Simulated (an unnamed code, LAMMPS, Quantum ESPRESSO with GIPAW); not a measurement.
# NMR parameters of a model of borophosphate glass, P8B4Na6O29

Which local units give which NMR lines? A small periodic model is made and every site computed. The system is a borophosphate glass of 47 atoms, P8B4Na6O29. Measured values for like units in real glasses exist for 11B in B[4]; they stand at the end.

**1. A classical quench**

A glass has no crystal structure to start from, so one is made by melting and cooling. A pair potential does this.

4 P2O5, 2 B2O3 and 3 Na2O are placed at random in a cube, melted at 3000 K and cooled at 10 K/ps under a pair potential with partial charges, then annealed from 600 K and put through a short minimisation. The parameters are a working set for making starting structures, not a validated force field for this composition.

Contents of glass.data:

```
glass

47 atoms
4 atom types

0 8.5862 xlo xhi
0 8.5862 ylo yhi
0 8.5862 zlo zhi

Masses

1 30.974 # P
2 10.810 # B
3 22.990 # Na
4 15.999 # O

Atoms # charge

1 1 2.3625 8.5041 5.6295 1.6463
2 1 2.3625 7.9219 8.4375 7.0851
3 1 2.3625 4.5565 0.7256 0.2573
4 1 2.3625 4.7919 5.7409 1.4383
5 1 2.3625 0.0565 1.8475 1.9184
6 1 2.3625 2.9065 2.3906 8.0679
7 1 2.3625 1.7551 0.9139 2.0773
8 1 2.3625 1.8557 3.3725 2.3472
9 2 1.4175 5.8657 7.6710 0.4279
10 2 1.4175 4.5074 2.2941 1.7623
11 2 1.4175 1.9857 4.7544 5.3322
12 2 1.4175 4.0895 5.0750 6.6262
13 3 0.4725 3.5676 4.1850 8.3809
14 3 0.4725 3.7919 1.8605 5.6523
15 3 0.4725 7.1805 3.2288 6.8709
16 3 0.4725 0.1362 7.5505 0.5542
17 3 0.4725 0.5474 3.7901 4.8130
18 3 0.4725 6.1852 6.2618 6.4100
19 4 -0.9450 7.4834 4.8062 0.1569
20 4 -0.9450 1.4947 3.8119 7.0270
21 4 -0.9450 2.5311 6.4021 0.3901
22 4 -0.9450 2.0199 2.0710 6.0388
23 4 -0.9450 1.3583 0.2216 6.3392
24 4 -0.9450 7.8544 8.1386 3.7554
[... 20 lines left out ...]
45 4 -0.9450 5.3647 4.1816 4.8730
46 4 -0.9450 7.6424 4.1496 2.2585
47 4 -0.9450 3.2849 0.0488 7.0061
```

Contents of in.glass:

```
units metal
atom_style charge
boundary p p p
read_data glass.data
pair_style hybrid/overlay coul/dsf 0.25 8.0 buck 7.0 pedone 4.0
pair_coeff * * coul/dsf
pair_coeff 1 1 pedone 0.0 1.0 1.0 20.0 # short-range wall
pair_coeff 1 2 pedone 0.0 1.0 1.0 20.0 # short-range wall
pair_coeff 1 3 pedone 0.0 1.0 1.0 20.0 # short-range wall
pair_coeff 1 4 buck 26655.47 0.182 86.86 # P-O
pair_coeff 1 4 pedone 0.0 1.0 1.0 0.3 # short-range wall
pair_coeff 2 2 buck 484.4 0.35 0.0 # B-B
pair_coeff 2 2 pedone 0.0 1.0 1.0 20.0 # short-range wall
pair_coeff 2 3 pedone 0.0 1.0 1.0 20.0 # short-range wall
pair_coeff 2 4 buck 206941.81 0.124 35.0018 # B-O
pair_coeff 2 4 pedone 0.0 1.0 1.0 0.3 # short-range wall
pair_coeff 3 3 pedone 0.0 1.0 1.0 20.0 # short-range wall
pair_coeff 3 4 buck 120303.8 0.17 0.0 # Na-O
pair_coeff 3 4 pedone 0.0 1.0 1.0 0.3 # short-range wall
pair_coeff 4 4 buck 9022.79 0.265 85.0921 # O-O
pair_coeff 4 4 pedone 0.0 1.0 1.0 30.0 # short-range wall
neigh_modify every 1 delay 0 check yes one 4000
minimize 1e-6 1e-6 300 3000
reset_timestep 0
timestep 0.001
velocity all create 3000 6215 mom yes rot yes
thermo_style custom step temp pe press vol density
thermo 5000
fix 1 all nvt temp 3000 3000 0.1
run 20000
unfix 1
timestep 0.002
thermo 11250
dump 1 all custom 27000 quench.dump id type xs ys zs
dump_modify 1 sort id
fix 2 all nvt temp 3000 300 0.1
run 135000
unfix 2
undump 1
thermo 2500
fix 3 all nvt temp 600 300 0.1
run 15000
unfix 3

minimize 1e-10 1e-8 2000 20000
write_dump all custom final.dump id type xs ys zs modify sort id
```

Command:

```bash
lmp -in in.glass -log none -nocite
```

Numbers of over 12 decimals in the logs are rounded to 6 here.

Output:

```text
LAMMPS
  orthogonal box = (0 0 0) to (8.5862 8.5862 8.5862)
  47 atoms
   Step          Temp          E_pair         E_mol          TotEng         Press
         0   0             -97.846025      0             -97.846025      786778.84
       286   0             -565.09182      0             -565.09182     -2143.1386
286 steps with 47 atoms
Minimization stats:
  Stopping criterion = energy tolerance
  Energy initial, next-to-last, final =
      -97.846025378118  -565.091303029417  -565.091819145829
   Step          Temp          PotEng         Press          Volume        Density
         0   3000          -565.09182      27956.399      632.99897      2.3424471
      5000   3227.8022     -547.65294      58948.634      632.99897      2.3424471
     10000   2637.2447     -544.91123      16361.916      632.99897      2.3424471
     15000   3153.2945     -542.63276      29722.673      632.99897      2.3424471
     20000   3389.1395     -550.40362      747.35696      632.99897      2.3424471
20000 steps with 47 atoms
   Step          Temp          PotEng         Press          Volume        Density
     20000   3389.1395     -550.40362      747.35696      632.99897      2.3424471
     22500   2292.2364     -541.2927       109590.05      632.99897      2.3424471
     33750   2339.9869     -544.82054      21895.335      632.99897      2.3424471
     45000   2762.6977     -554.25977     -12837.515      632.99897      2.3424471
     56250   2493.5944     -554.09422      19474.865      632.99897      2.3424471
     67500   2041.5833     -553.11154      12525.328      632.99897      2.3424471
     78750   1670.999      -557.50041      60902.154      632.99897      2.3424471
     90000   2197.9159     -558.1926       72374.339      632.99897      2.3424471
    101250   1105.5292     -559.40831      45045.338      632.99897      2.3424471
    112500   1224.6051     -563.06881     -26143.239      632.99897      2.3424471
    123750   962.7374      -564.33156      34675.507      632.99897      2.3424471
    135000   796.12918     -564.95099      8291.1755      632.99897      2.3424471
    146250   522.30517     -567.02573     -13579.882      632.99897      2.3424471
    155000   273.35747     -568.22719     -21907.323      632.99897      2.3424471
135000 steps with 47 atoms
   Step          Temp          PotEng         Press          Volume        Density
    155000   273.35747     -568.22719     -21907.323      632.99897      2.3424471
    157500   708.30165     -567.10323     -12090.803      632.99897      2.3424471
    160000   408.83041     -566.38885     -4925.0277      632.99897      2.3424471
    162500   386.95575     -566.80677     -36769.343      632.99897      2.3424471
    165000   478.221       -566.82711      7370.6524      632.99897      2.3424471
    167500   348.51042     -567.48575      917.95486      632.99897      2.3424471
    170000   288.39502     -567.71875      3419.4863      632.99897      2.3424471
15000 steps with 47 atoms
   Step          Temp          PotEng         Press          Volume        Density
    170000   288.39502     -567.71875      3419.4863      632.99897      2.3424471
    170027   288.39502     -569.84161     -5991.352       632.99897      2.3424471
27 steps with 47 atoms
Minimization stats:
  Stopping criterion = linesearch alpha is zero
  Energy initial, next-to-last, final =
     -567.718748630524  -569.841614115513  -569.841614115513
```

**2. Relaxation by DFT**

Shieldings move by ppm for hundredths of an ångström, so the atoms must first be relaxed by DFT. Cell and atoms are free.

This step: DFT, PBE, plane waves, PAW, scalar-relativistic, relaxation; PAW set soft_1 (unnamed code).

Contents of input.yaml:

```yaml
crystal:
  lattice:
    - [8.5862, 0.0, 0.0]
    - [0.0, 8.5862, 0.0]
    - [0.0, 0.0, 8.5862]
  atoms:
    - { symbol: P, position: [0.260159, 0.634541, 0.568552] }
    - { symbol: P, position: [0.43998, 0.410406, 0.780648] }
    - { symbol: P, position: [0.973901, 0.683962, 0.97449] }
    - { symbol: P, position: [0.582323, 0.09637, 0.206594] }
    - { symbol: P, position: [0.123219, 0.062724, 0.261545] }
    - { symbol: P, position: [0.342335, 0.896813, 0.053951] }
    - { symbol: P, position: [0.898594, 0.661704, 0.505224] }
    - { symbol: P, position: [0.894028, 0.193661, 0.77016] }
    - { symbol: B, position: [0.876439, 0.009032, 0.055536] }
    - { symbol: B, position: [0.954393, 0.982665, 0.557349] }
    - { symbol: B, position: [0.171485, 0.853548, 0.768303] }
    - { symbol: B, position: [0.7538, 0.506847, 0.786464] }
    - { symbol: Na, position: [0.581664, 0.989452, 0.630603] }
    - { symbol: Na, position: [0.133259, 0.333683, 0.037314] }
    - { symbol: Na, position: [0.629249, 0.556182, 0.142145] }
    - { symbol: Na, position: [0.328636, 0.481893, 0.190205] }
    - { symbol: Na, position: [0.28529, 0.117021, 0.56937] }
    - { symbol: Na, position: [0.611975, 0.419826, 0.450051] }
    - { symbol: O, position: [0.859587, 0.115428, 0.607912] }
    - { symbol: O, position: [0.829057, 0.590153, 0.916273] }
    - { symbol: O, position: [0.463598, 0.032679, 0.077984] }
    - { symbol: O, position: [0.005456, 0.096756, 0.128357] }
    - { symbol: O, position: [0.307296, 0.503226, 0.688468] }
    - { symbol: O, position: [0.923644, 0.845849, 0.039828] }
    - { symbol: O, position: [0.584188, 0.524604, 0.784735] }
    - { symbol: O, position: [0.484121, 0.268222, 0.679426] }
    - { symbol: O, position: [0.061812, 0.257541, 0.778055] }
    - { symbol: O, position: [0.830436, 0.610232, 0.349179] }
    - { symbol: O, position: [0.285991, 0.792284, 0.656311] }
    - { symbol: O, position: [0.039028, 0.01496, 0.413509] }
    - { symbol: O, position: [0.820675, 0.566637, 0.63984] }
    - { symbol: O, position: [0.523175, 0.02613, 0.361166] }
    - { symbol: O, position: [0.248006, 0.923807, 0.901715] }
    - { symbol: O, position: [0.225646, 0.923666, 0.195045] }
    - { symbol: O, position: [0.079115, 0.719286, 0.82746] }
    - { symbol: O, position: [0.0754, 0.596071, 0.091776] }
    - { symbol: O, position: [0.787998, 0.340159, 0.796597] }
    - { symbol: O, position: [0.388433, 0.36633, 0.943995] }
    - { symbol: O, position: [0.598908, 0.273786, 0.213237] }
    - { symbol: O, position: [0.848131, 0.075517, 0.901242] }
    - { symbol: O, position: [0.228241, 0.204727, 0.288582] }
    - { symbol: O, position: [0.082731, 0.632632, 0.51597] }
    - { symbol: O, position: [0.370762, 0.615327, 0.430317] }
    - { symbol: O, position: [0.741414, 0.022823, 0.156505] }
    - { symbol: O, position: [0.8666, 0.83823, 0.536817] }
    - { symbol: O, position: [0.066609, 0.955847, 0.684819] }
    - { symbol: O, position: [0.422599, 0.739335, 0.053971] }
  symmetry: { detect: false }
kpoints:
  mp_grid: { grid: [2, 2, 2] }
scf:
  occupations: { method: fermi_dirac, width: 0.05 }
hamiltonian:
  xc: pbe
  pseudopotentials: { kind: paw, paw: { folder: soft_1 } }
output:
  forces: true
  stress: true
relax:
  f_tol: 0.04
  max_steps: 100
  escape_saddle: false
  cell: { stress_tol: 0.4, fix: [] }
```

Command:

```bash
dft run input.yaml --threads 4 --pin off --max-ram 14336MiB --backend cpu --events-out ev --progress --plain --runs-dir out
```

Output:

```text
Engine: dft, aarch64-unknown-linux-gnu
Pseudopotentials: kind: paw
Pseudopotential: P, paw, valence charge 5, recommended cutoff 420 eV (normal), soft_1/P.paw
Pseudopotential: B, paw, valence charge 3, recommended cutoff 420 eV (normal), soft_1/B.paw
Pseudopotential: Na, paw, valence charge 9, recommended cutoff 420 eV (normal), soft_1/Na.paw
Pseudopotential: O, paw, valence charge 6, recommended cutoff 420 eV (normal), soft_1/O.paw
Functional definition: PBE
  parameter kappa = 0.804
  parameter beta = 0.066725
  exchange = pbe_x(kappa = kappa, mu = beta*pi^2/3)
  correlation = pbe_c(beta = beta)
Crystal: 47 atoms, lattice volume = 632.999 Å³
Basis set: ecut = 420 eV, 12293 PW (Γ), exchange–correlation on 120×120×120 points (8 copies of the dense FFT grid, shifted against one another)
Bands: 187, of which v1, the nominal top of the filled ones, is band 140 counted from 1 (139 counted from 0)
Symmetry: 1 space group operations
k-points: 8
Non-local potential: P, projectors of the file, l = 0: 2, l = 1: 2, l = 2: 1
Non-local potential: B, projectors of the file, l = 0: 2, l = 1: 2, l = 2: 1
Non-local potential: Na, projectors of the file, l = 0: 3, l = 1: 2, l = 2: 1
Non-local potential: O, projectors of the file, l = 0: 2, l = 1: 2, l = 2: 1
PAW form: soft (Blöchl's): semilocal exchange-correlation on the pseudo side does not see the compensation charge
PAW one-centre angular grid: P, 110 points (default); XC on 64 Gauss nodes
PAW one-centre angular grid: B, 110 points (default); XC on 64 Gauss nodes
PAW one-centre angular grid: Na, 110 points (default); XC on 64 Gauss nodes
PAW one-centre angular grid: O, 110 points (default); XC on 64 Gauss nodes
Initial density: superposition of atomic densities (chi_scale 0.1, normalization cell, long waves kept (reshape's long-wave potential 0.96 eV rms))
Initial wavefunctions: pseudopotential atomic-orbital guess
Functional: x = pbe(κ = 0.804, μ = 0.219515), c = pbe(β = 0.066725)
SCF iter   1: F=—  HF=-32100.658974 eV  |F-HF|=—  |Δ(HF+E_count)|=         —  Δρ=1.10e-1  dr2=8.73e1  ethr=3.10e-3  ⟨swp⟩=6.0  Hψ=6490  notcnv=0  defer=288
preconditioner: auto → Resta (q_TF=auto, 2.381 Å⁻¹)  ε∞=2.9  [insulator: Δε(μ)=1.350 eV  Ē_g=16.309 eV  σ=0.050 eV  W_gap=1.00  n_scr=146 (ndim 8)  ℏωp=22.5 eV  f_vac=0.113  D(μ)=0.00/eV (n_scr^D=0)  ε∞_Penn≈2.9]
SCF iter   2: F=—  HF=-32075.149320 eV  |F-HF|=—  |Δ(HF+E_count)|=    2.55e1  Δρ=4.33e-2  dr2=1.27e1  ethr=3.10e-3  ⟨swp⟩=4.0  Hψ=2976  notcnv=0  defer=328
SCF iter   3: F=—  HF=-32071.546799 eV  |F-HF|=—  |Δ(HF+E_count)|=    3.60e0  Δρ=1.71e-2  dr2=3.03e0  ethr=3.10e-3  ⟨swp⟩=3.6  Hψ=2857  notcnv=0  defer=329
SCF iter   4: F=—  HF=-32070.654194 eV  |F-HF|=—  |Δ(HF+E_count)|=   8.93e-1  Δρ=7.41e-3  dr2=3.42e-1  ethr=1.08e-3  ⟨swp⟩=5.2  Hψ=2492  notcnv=0  defer=336
SCF iter   5: F=—  HF=-32070.583168 eV  |F-HF|=—  |Δ(HF+E_count)|=   7.10e-2  Δρ=2.98e-3  dr2=5.04e-2  ethr=1.22e-4  ⟨swp⟩=2.9  Hψ=2437  notcnv=0  defer=344
SCF iter   6: F=—  HF=-32070.585867 eV  |F-HF|=—  |Δ(HF+E_count)|=   2.70e-3  Δρ=1.03e-3  dr2=7.02e-3  ethr=1.80e-5  ⟨swp⟩=2.5  Hψ=2219  notcnv=0  defer=344
SCF iter   7: F=—  HF=-32070.588633 eV  |F-HF|=—  |Δ(HF+E_count)|=   2.77e-3  Δρ=4.96e-4  dr2=1.32e-3  ethr=2.51e-6  ⟨swp⟩=2.6  Hψ=2282  notcnv=0  defer=344
SCF iter   8: F=—  HF=-32070.588688 eV  |F-HF|=—  |Δ(HF+E_count)|=   5.50e-5  Δρ=1.76e-4  dr2=1.72e-4  ethr=4.73e-7  ⟨swp⟩=2.5  Hψ=1999  notcnv=0  defer=344
SCF iter   9: F=—  HF=-32070.588765 eV  |F-HF|=—  |Δ(HF+E_count)|=   7.69e-5  Δρ=5.09e-5  dr2=1.99e-5  ethr=6.13e-8  ⟨swp⟩=2.5  Hψ=1983  notcnv=0  defer=344
SCF iter  10: F=—  HF=-32070.588526 eV  |F-HF|=—  |Δ(HF+E_count)|=   2.40e-4  Δρ=3.48e-5  dr2=6.21e-6  ethr=7.09e-9  ⟨swp⟩=2.2  Hψ=2572  notcnv=0  defer=344
[...]
E_local      = -24605.946465  (includes V_loc(G=0)·N_el)
  E_nonlocal   = 3456.191885
  E_hartree    = 8916.250511
  E_xc         = -3033.186360
  E_vxc        = -3603.743687  (∫ρ·V_xc dr)
  E_paw        = -11269.693973  (= ΣΔE_a)
  E_vpaw       = -1938.915884  (= ΣTr[D̂ρ^β])
  E_aug_tail   = 0.022997  (compensation charges beyond the density's cutoff)
  E_ewald      = -11981.776863
  E_smearing   = -0.000000  (= −TS)
  E_closure    = 0.000000  (closes the sum)
  Σ components = -32074.644327   (vs F -32074.644327, Δ=0.00e0)
--- Forces (eV/Å), atoms counted from 1 ---
  atom   1  P     -0.03739159    -0.01333967     0.00769584
  atom   2  P      0.01842116     0.00438684    -0.00086836
  atom   3  P     -0.00397695     0.00457782    -0.00484623
  atom   4  P      0.00475056    -0.00764468     0.00533987
  atom   5  P     -0.00520468     0.00334871     0.01836669
  atom   6  P     -0.00224443     0.00693848     0.01471579
  atom   7  P     -0.01441235    -0.02909596     0.00726034
  atom   8  P      0.00837900     0.01107180    -0.02609457
  atom   9  B     -0.00421521    -0.00958855    -0.00761331
  atom  10  B     -0.00136685     0.01900851     0.01458652
  atom  11  B      0.00443584     0.00031871    -0.00531780
  atom  12  B      0.00538403    -0.00468811    -0.00446314
  atom  13  Na     0.00256192     0.01163400    -0.00606040
  atom  14  Na     0.00043244     0.00857900    -0.00755438
[...]
atom  43  O      0.01553346    -0.00114931    -0.01519945
  atom  44  O     -0.00365265     0.01341379    -0.00288802
  atom  45  O     -0.00702028     0.00596852     0.00451030
  atom  46  O      0.00067102     0.00425975    -0.00461184
  atom  47  O      0.00174821    -0.00618434    -0.00747300
  max |Σ_I F_I| component: 3.08e-5 eV/Å
--- Stress (GPa, compression-positive) ---
       -0.143284      -0.028959       0.062346
       -0.028959      -0.163828      -0.081444
        0.062348      -0.081446      -0.005613
  P = ⅓ Tr σ = -0.1042 GPa (-1.042 kbar)
--- Relaxed structure (24 steps of the walk, 22 accepted, 1 SCFs on fresh bases) ---
  F+E_penalty+E_count = -32074.64432746 eV   max|allowed force component| = 3.739e-2 eV/Å   (the final SCF, on the basis selected at the relaxed cell)
  cell:  # Å, volume = 609.0999 Å³
    - [8.406085, -0.034493, 0.111908]
    - [-0.034493, 8.336882, -0.171388]
    - [0.111908, -0.171388, 8.696570]
  atoms:
    - { symbol: P, position: [0.302335, 0.628715, 0.571709] }
    - { symbol: P, position: [0.463317, 0.393844, 0.763588] }
    - { symbol: P, position: [0.965100, 0.678977, 0.960708] }
    - { symbol: P, position: [0.576564, 0.119381, 0.211742] }
    - { symbol: P, position: [0.086491, 0.069232, 0.272803] }
    - { symbol: P, position: [0.335293, 0.923198, 0.054017] }
    - { symbol: P, position: [0.927937, 0.633127, 0.519124] }
    - { symbol: P, position: [0.898065, 0.178154, 0.796839] }
    - { symbol: B, position: [0.853004, -0.00582895, 0.062865] }
    - { symbol: B, position: [0.974701, 0.957478, 0.574929] }
    - { symbol: B, position: [0.180597, 0.856990, 0.769209] }
    - { symbol: B, position: [0.774091, 0.484092, 0.767386] }
    - { symbol: Na, position: [0.591307, 0.990132, 0.594672] }
    - { symbol: Na, position: [0.180547, 0.319805, 0.030037] }
    - { symbol: Na, position: [0.600971, 0.552520, 0.086277] }
    - { symbol: Na, position: [0.219109, 0.646319, 0.237912] }
    - { symbol: Na, position: [0.229685, 0.199674, 0.580376] }
    - { symbol: Na, position: [0.636424, 0.419461, 0.431479] }
    - { symbol: O, position: [0.868040, 0.092970, 0.631064] }
    - { symbol: O, position: [0.805112, 0.603413, 0.893986] }
    - { symbol: O, position: [0.435673, 0.082788, 0.077971] }
    - { symbol: O, position: [-0.027769, 0.102574, 0.140246] }
    - { symbol: O, position: [0.310290, 0.469831, 0.664358] }
    - { symbol: O, position: [0.909542, 0.826239, 0.062122] }
    - { symbol: O, position: [0.607921, 0.508437, 0.712187] }
    - { symbol: O, position: [0.475683, 0.229167, 0.687511] }
    - { symbol: O, position: [0.064716, 0.237901, 0.813187] }
    - { symbol: O, position: [0.861356, 0.587004, 0.367173] }
    - { symbol: O, position: [0.324460, 0.772219, 0.687807] }
    - { symbol: O, position: [0.00272204, -0.021778, 0.403002] }
    - { symbol: O, position: [0.888338, 0.503651, 0.638878] }
    - { symbol: O, position: [0.511778, 0.070611, 0.365555] }
[...]
- { symbol: O, position: [0.413223, 0.623949, 0.434340] }
    - { symbol: O, position: [0.705736, -0.00462984, 0.152423] }
    - { symbol: O, position: [0.879657, 0.804316, 0.583342] }
    - { symbol: O, position: [0.118941, 0.955640, 0.655166] }
    - { symbol: O, position: [0.416774, 0.767168, 0.067630] }
[key lines of the parts left out:]
SCF converged after 5 iterations
Free energy (F): -32074.644327 eV
Fermi energy:    5.024324 eV
```

Wall time 8.1 min (4 threads of Arm Neoverse V1, shared host); peak memory 2.6 GiB; 32 min of CPU time.

The steps of the relaxation (22 of 25):

| step | energy less that of the first step (eV) | largest force component (eV/Å) | pressure (GPa) | volume (Å³) |
| --- | --- | --- | --- | --- |
| 1 | 0.0000 | 3.6268 | -2.84 | 633.00 |
| 2 | -1.8831 | 2.4727 | -1.08 | 616.16 |
| 3 | -2.9197 | 1.1373 | 0.78 | 603.56 |
| 4 | -3.2142 | 0.8153 | 0.67 | 603.07 |
| 6 | -3.6274 | 0.3714 | -0.10 | 602.82 |
| 7 | -3.7620 | 0.3409 | -0.30 | 602.53 |
| 8 | -3.8539 | 0.3866 | -0.33 | 602.11 |
| 9 | -3.9079 | 0.3018 | 0.29 | 600.15 |
| 10 | -3.9430 | 0.3122 | 0.03 | 601.33 |
| 11 | -3.9666 | 0.2099 | -0.02 | 601.56 |
| 12 | -3.9813 | 0.2276 | -0.04 | 601.90 |
| 14 | -4.0141 | 0.0874 | 0.05 | 601.30 |
| 15 | -4.0313 | 0.1100 | -0.03 | 600.64 |
| 16 | -4.0410 | 0.1673 | -0.04 | 602.12 |
| 17 | -4.0499 | 0.2664 | -0.03 | 606.60 |
| 18 | -4.0517 | 0.1612 | 0.02 | 608.12 |
| 19 | -4.0604 | 0.2796 | 0.03 | 608.56 |
| 20 | -4.0756 | 0.0852 | 0.06 | 608.38 |
| 22 | -4.0777 | 0.0542 | -0.01 | 609.39 |
| 23 | -4.0800 | 0.0760 | 0.04 | 607.51 |
| 24 | -4.0802 | 0.0371 | -0.01 | 609.10 |
| 25* | -4.0558 | 0.0374 | -0.10 | 609.10 |

Relaxation steps marked * repeat the geometry before them on a plane-wave basis chosen anew for their cell, so energy and pressure can jump there. Other such steps can lie between the rows shown. Relaxation steps 21, 23 were tried and not accepted.

| cell as run | before | after | change |
| --- | --- | --- | --- |
| a (Å) | 8.586 | 8.407 | -2.1 % |
| b (Å) | 8.586 | 8.339 | -2.9 % |
| c (Å) | 8.586 | 8.699 | +1.3 % |
| α (°) | 90.00 | 92.31 | +2.6 % |
| β (°) | 90.00 | 88.50 | -1.7 % |
| γ (°) | 90.00 | 90.49 | +0.5 % |
| volume (Å³/atom) | 13.47 | 12.96 | -3.8 % |

The atoms that moved most (Å, as changes of fractional coordinates times the final cell):

| atom | dx | dy | dz | length |
| --- | --- | --- | --- | --- |
| Na16 | -0.921 | 1.366 | 0.374 | 1.690 |
| Na17 | -0.469 | 0.689 | 0.075 | 0.837 |
| O31 | 0.571 | -0.527 | 0.010 | 0.777 |
| O25 | 0.192 | -0.123 | -0.625 | 0.666 |
| Na15 | -0.244 | -0.020 | -0.488 | 0.546 |
| O41 | -0.451 | 0.123 | 0.242 | 0.526 |
| O38 | 0.256 | 0.433 | -0.126 | 0.519 |
| O45 | 0.116 | -0.291 | 0.412 | 0.518 |

[end of part 1 of 3]

[Banner, clock, file and message-heading lines were taken out of the pw.x and gipaw.x logs.]

[Logs are printed without paths, hosts, clocks, repeated set-up lines and the standing remarks that a program may print on its own settings, such as how far it seeks lower states.]

[Hosts, paths, dates, database ids (printed as entryN), source tags and the programs' standing remarks are cut or masked in the printed files.]

[Where a shifted k mesh is named, it is that of the shielding runs; field gradients and relaxations by the unnamed code can have run on the unshifted mesh.]

[This study's Quantum ESPRESSO runs used a patched development version (8.0dev).]
